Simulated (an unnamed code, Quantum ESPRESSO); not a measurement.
# Complex bands of HfO2, fluorite type, lattice constant set to 4.795 Å, part 3 of 4

Wanted: the complex band structure of HfO2, fluorite type, lattice constant set to 4.795 Å, as for a tunnel barrier.

Quantum ESPRESSO 7.5; plane-wave DFT, LDA, JTH PAW pseudopotentials; cross-check by the unnamed code with PAW datasets.

So far. Step 2 (Self-consistent run): The run needed 12 iterations to bring the estimated error under 1e-09 Ry.

**4. Complex bands with pwcond.x, with epsproj = 0.001**

Level of this step: complex band structure by pwcond; plane-wave DFT, LDA, JTH PAW pseudopotentials (Quantum ESPRESSO).

A sensitivity test on the input.

cbs.w.in

```
&inputcond
  outdir = './out'
  prefixl = 'scf'
  band_file = 'cbs.w'
  ikind = 0
  ewind = 4.0
  epsproj = 0.001
  nz1 = 7
  energy0 = 7.44
  denergy = -0.24
/
4
  0.00000000 0.00000000 1.00000000
  0.50000000 0.00000000 1.00000000
  0.50000000 0.50000000 1.00000000
  0.25000000 0.00000000 1.00000000
40
```

Started as:

```
OMP_NUM_THREADS=1 mpirun -n 2 pwcond.x -in cbs.w.in > cbs.w.out
```

The program printed:

```text
[banner, memory and clock lines left out]
Program PWCOND v.7.5 starts
[citation notice left out]

[...]
./out/scf.save/
     file Hf.LDA_PW-JTH.UPF: wavefunction(s)  5S 5P 6P 5D 0D renormalized
     file O.LDA_PW-JTH.UPF: wavefunction(s)  0S 2P 0P renormalized

     IMPORTANT: XC functional enforced from input :
     Exchange-correlation= PW
                           (   1   4   0   0   0   0   0)
     Any further DFT definition will be discarded
     Please, verify this is what you really want

     Reading collected, re-writing distributed wavefunctions

===== INPUT FILE containing the left lead =====

     GEOMETRY:

     lattice parameter (alat)  =       6.4073  a.u.
     the volume                =     371.9910 (a.u.)^3
     the cross section         =      41.0530 (a.u.)^2
     l of the unit cell        =       1.4142 (alat)
     number of atoms/cell      =            6
     number of atomic types    =            2

     crystal axes: (cart. coord. in units of alat)
               a(1) = (  1.0000  0.0000  0.0000 )
               a(2) = (  0.0000  1.0000  0.0000 )
               a(3) = (  0.0000  0.0000  1.4142 )

   Cartesian axes

     site n.     atom                  positions (alat units)
          1        Hf     tau(  1)=(  0.0000  0.0000  1.4142  )
          2        O      tau(  2)=(  0.5000  0.0000  0.3536  )
          3        O      tau(  3)=(  0.0000  0.5000  0.3536  )
          4        Hf     tau(  4)=(  0.5000  0.5000  0.7071  )
          5        O      tau(  5)=(  0.5000  0.0000  1.0607  )
          6        O      tau(  6)=(  0.0000  0.5000  1.0607  )

     nr1s                      =           27
     nr2s                      =           27
     nr3s                      =           40
     nr1sx                     =           27
     nr2sx                     =           27
     nr3sx                     =           40
     nr1                       =           40
     nr2                       =           40
     nr3                       =           60
     nr1x                      =           40
     nr2x                      =           40
     nr3x                      =           60

 _______________________________
  Radii of nonlocal spheres:

     type       ibeta     ang. mom.          radius (alat units)
       Hf         1         0                    0.3738
       Hf         2         0                    0.3738
       Hf         3         1                    0.3738
       Hf         4         1                    0.3738
       Hf         5         2                    0.3738
       Hf         6         2                    0.3738
       O          1         0                    0.2205
       O          2         0                    0.2205
       O          3         1                    0.2205
       O          4         1                    0.2205
----- General information -----

----- Complex band structure calculation -----

     nrx                       =           27
     nry                       =           27
     nz1                       =            7

     energy0               =         7.4E+00
     denergy               =        -2.4E-01
     nenergy               =         40
     ecut2d                =         4.5E+01
     ewind                 =         4.0E+00
     epsproj               =         1.0E-03

     number of k_|| points=    4
                       cryst. coord.
        k(    1) = (   0.0000000   0.0000000), wk =   0.2500000
        k(    2) = (   0.5000000   0.0000000), wk =   0.2500000
        k(    3) = (   0.5000000   0.5000000), wk =   0.2500000
        k(    4) = (   0.2500000   0.0000000), wk =   0.2500000
----- Information about left lead -----

     nocros                   =           18
     noins                    =           50
     norb                     =           86
     norbf                    =           86
     nrz                      =           40

      iorb      type   ibeta   ang. mom.   m       position (alat)
        1        1       1        0        1   taunew(   1)=(  0.0000  0.0000  0.0000)
        2        1       2        0        1   taunew(   2)=(  0.0000  0.0000  0.0000)
[...]
86        1       6        2        5   taunew(  86)=(  0.0000  0.0000  1.4142)
 ngper, shell number =          145          23
 ngper, n2d =          145          76
---  E-Ef =    7.4400000  k =    0.0000000   0.0000000
---  ie =          1  ik =          1
 Nchannels of the left tip =            1
 Right moving states:
   k1(2pi/a)   k2(2pi/a)   E-Ef (eV)
   0.1780020   0.0000000   7.4400000
 Left moving states:
   k1(2pi/a)   k2(2pi/a)   E-Ef (eV)
  -0.1780020  -0.0000000   7.4400000

---  E-Ef =    7.2000000  k =    0.0000000   0.0000000
---  ie =          2  ik =          1
 Nchannels of the left tip =            1
 Right moving states:
   k1(2pi/a)   k2(2pi/a)   E-Ef (eV)
   0.1152670   0.0000000   7.2000000
 Left moving states:
   k1(2pi/a)   k2(2pi/a)   E-Ef (eV)
  -0.1152670  -0.0000000   7.2000000
[... further energies and points left out ...]
---  E-Ef =   -1.6800000  k =    0.2500000   0.0000000
---  ie =         39  ik =          4
 Nchannels of the left tip =            5
 Right moving states:
   k1(2pi/a)   k2(2pi/a)   E-Ef (eV)
  -0.2471602   0.0000000  -1.6800000
   0.2510416  -0.0000000  -1.6800000
  -0.2894255   0.0000000  -1.6800000
   0.3242217   0.0000000  -1.6800000
   0.4341674  -0.0000000  -1.6800000
 Left moving states:
   k1(2pi/a)   k2(2pi/a)   E-Ef (eV)
   0.2471602   0.0000000  -1.6800000
  -0.2510416  -0.0000000  -1.6800000
   0.2894255   0.0000000  -1.6800000
  -0.3242217   0.0000000  -1.6800000
  -0.4341674  -0.0000000  -1.6800000

---  E-Ef =   -1.9200000  k =    0.2500000   0.0000000
---  ie =         40  ik =          4
 Nchannels of the left tip =            3
 Right moving states:
   k1(2pi/a)   k2(2pi/a)   E-Ef (eV)
   0.0646253  -0.0000000  -1.9200000
   0.2526295   0.0000000  -1.9200000
  -0.3225907   0.0000000  -1.9200000
 Left moving states:
   k1(2pi/a)   k2(2pi/a)   E-Ef (eV)
  -0.0646253  -0.0000000  -1.9200000
  -0.2526295  -0.0000000  -1.9200000
   0.3225907   0.0000000  -1.9200000

[...]
```

The changed values were drawn from a wide range, not chosen for quality; the comparison shows what they did here together.

Beside the run it was changed from:

| quantity | this run | unchanged run | difference |
| --- | --- | --- | --- |
| peak of the smallest κ at the zone centre (Å⁻¹) | 0.267 | 0.267 | 0 |
| peak of the smallest κ at (1/2, 0) (Å⁻¹) | 0.479 | 0.483 | -0.0040 |
| peak of the smallest κ at (1/2, 1/2) (Å⁻¹) | 0.484 | 0.486 | -0.0020 |

The physical values in this table move by up to 0.83 %.

**5. Complex bands with pwcond.x, with kind = 1**

Another try, with an input changed as a hurried user might.

cbs.bad.in

```
&inputcond
  outdir = './out'
  prefixl = 'scf'
  band_file = 'cbs.bad'
  ikind = 0
  ewind = 4.0
  epsproj = 1e-05
  nz1 = 7
  kind = 1
  energy0 = 7.44
  denergy = -0.24
/
4
  0.00000000 0.00000000 1.00000000
  0.50000000 0.00000000 1.00000000
  0.50000000 0.50000000 1.00000000
  0.25000000 0.00000000 1.00000000
40
```

Started as:

```
OMP_NUM_THREADS=1 mpirun -n 2 pwcond.x -in cbs.bad.in > cbs.bad.out
```

The program printed:

```text
[banner, memory and clock lines left out]
Program PWCOND v.7.5 starts

          URL

 %%%%%%%%%%%%%%%%%%%%%%%%%%%%%%%%%%%%%%%%%%%%%%%%%%%%%%%%%%%%%%%%%%%%%%%%%%%%%%
     Error in routine do_cond (5010):
     reading inputcond namelist
 %%%%%%%%%%%%%%%%%%%%%%%%%%%%%%%%%%%%%%%%%%%%%%%%%%%%%%%%%%%%%%%%%%%%%%%%%%%%%%

     stopping ...
[the rest left out]
```

The input was rejected at the start.

A key was misspelt on purpose.

The message: “do_cond (5010): reading inputcond namelist”. The namelist reader stops at a key that the namelist doesn't hold; the line has to be put right or, where the proper key already stands in the input, deleted.

(Part 3 of 4 ends here.)

[Logs are printed without paths, hosts, clocks, repeated set-up lines and the standing remarks that a program may print on its own settings, such as how far it seeks lower states.]

[Hosts, paths, dates, database ids (printed as entryN), source tags and the programs' standing remarks are cut or masked in the printed files.]

[Maps of the electrostatic potential energy from the unnamed code leave out the sawtooth potential of an applied field or a dipole correction, so their vacuum need not be flat; planar profiles and work functions include it.]
